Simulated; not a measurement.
Records of electronic-structure calculations.

**The stack of H-CC-H chair under F-BN-H chair, upper layer turned by 180° between two gates**

The cell holds 8 atoms: 3 H, 2 C, 1 N, 1 B and 1 F. Cell: a = 2.572 Å, b = 2.572 Å, c = 45.290 Å, α = 90.0°, β = 90.0°, γ = 120.0°. Regions: layer 1: H-CC-H chair, 4 atoms (2 H and 2 C); layer 2: F-BN-H chair, 4 atoms (1 H, 1 N, 1 B and 1 F). Vacuum lies along c.

```xyz
8
Lattice="2.5723 0.0000 0.0000 -1.2861 2.2277 0.0000 0.0000 0.0000 45.2896" Properties=species:S:1:pos:R:3
H     1.2861    0.7426   18.9500
C     1.2861    0.7426   20.0526
C     0.0000    1.4851   20.5079
H     0.0000    1.4851   21.6106
H     1.2861    0.7426   23.4446
N     1.2861    0.7426   24.4639
B     0.0000    0.0000   25.0131
F     0.0000    0.0000   26.3396
```

```
method                                   : plane-wave DFT, r2SCAN-D4, built-in PAW (and 2 further levels or steps)
program                                  : unnamed code
settings of one run                      : cutoff 500 eV, 36×36×1 k-mesh, Fermi-Dirac occupations, smearing width 0.02585 eV, 2 layers, stack of H-CC-H chair under F-BN-H chair, upper layer turned by 180°, gates two, opposite, displacement field 0, PAW set soft 2, distance from the layer to a gate 4.5 Å
cost                                     : 9 runs, 7.1 min in all on 4 threads of Intel Xeon 6975P-C (Granite Rapids), shared host (the runs of this entry)
notes                                    : The program’s warnings: xc potential rough in thin density.
gap with uncharged gates                 : 2.58 eV
electrostatic distance between the gates : 10.0 Å
geometric distance between the gates     : 16.4 Å
gap at 5.43 V/nm                         : 1.45 eV
```

The gap goes from 2.58 to 1.45 eV at 5.4 V/nm. The layers screen the field: the voltage is that of a vacuum gap 6.4 Å narrower than the real distance.

[Logs are printed without paths, hosts, clocks, repeated set-up lines and the standing remarks that a program may print on its own settings, such as how far it seeks lower states.]

[Hosts, paths, dates, database ids (printed as entryN), source tags and the programs' standing remarks are cut or masked in the printed files.]

[Maps of the electrostatic potential energy from the program leave out the sawtooth potential of an applied field or a dipole correction, so their vacuum need not be flat; planar profiles and work functions include it.]
